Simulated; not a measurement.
Records of electronic-structure calculations.

**Relaxing Zr2CO2 MXene, 4 layers (80 atoms)**

The cell holds 80 atoms: 16 C, 32 Zr and 32 O. Its edges and angles: a = 6.752 Å, b = 6.752 Å, c = 40.780 Å, α = 90.0°, β = 90.0°, γ = 120.0°. It derives from Zr2CO2 (Zr2CO2 MXene). 4 layers of Zr2CO2 MXene (a = 3.31 A), 2 x 2 cells, biaxial strain +2 %, every second layer slid by 0.667 of a1 + 2 a2; facing atoms 2.84, 2.72, 2.82 A apart; 14 A of vacuum; then relaxed. Regions: layer 1, 20 atoms (4 C, 8 Zr and 8 O); layer 2, 20 atoms (4 C, 8 Zr and 8 O); layer 3, 20 atoms (4 C, 8 Zr and 8 O); layer 4, 20 atoms (4 C, 8 Zr and 8 O). Vacuum lies along c.

* method: Kohn-Sham DFT, PBE+D4, PAW (set soft_2), plane waves
* program: unnamed code
* settings of one run: cutoff 420 eV, 2×2×1 k-mesh, fixed occupations
* cost: 3 runs, 3.9 min in all on 8 threads of Arm Neoverse V2, shared host (the runs of this entry)
* notes: The program’s warnings: xc potential rough in thin density.
* energy change in the relaxation: -12.77 meV/atom
* r.m.s. displacement: 0.155 Å
* largest displacement: 0.272 Å
* free energy per atom: -1952.0709 eV/atom
* r.m.s. force component: 0.00831 eV/Å
* spacing of highest filled and lowest empty level: 1.085 eV
* potential in mid-vacuum, over the Fermi level: 5.132 eV
* wall time of the 3 DFT runs: 3.9 min

Relaxation lowers the energy by 12.8 meV/atom and moves atoms by 0.15 Å r.m.s.; the r.m.s. force component goes from 0.42 to 0.0083 eV/Å, and the gap from 0.844 to 1.08 eV. By the final cutoffs no bond was broken or made. First to last step the energy falls by 1.022 eV; the largest move, 0.27 Å, is that of O39.

[Hosts, paths, dates, database ids (printed as entryN), source tags and the programs' standing remarks are cut or masked in the printed files.]
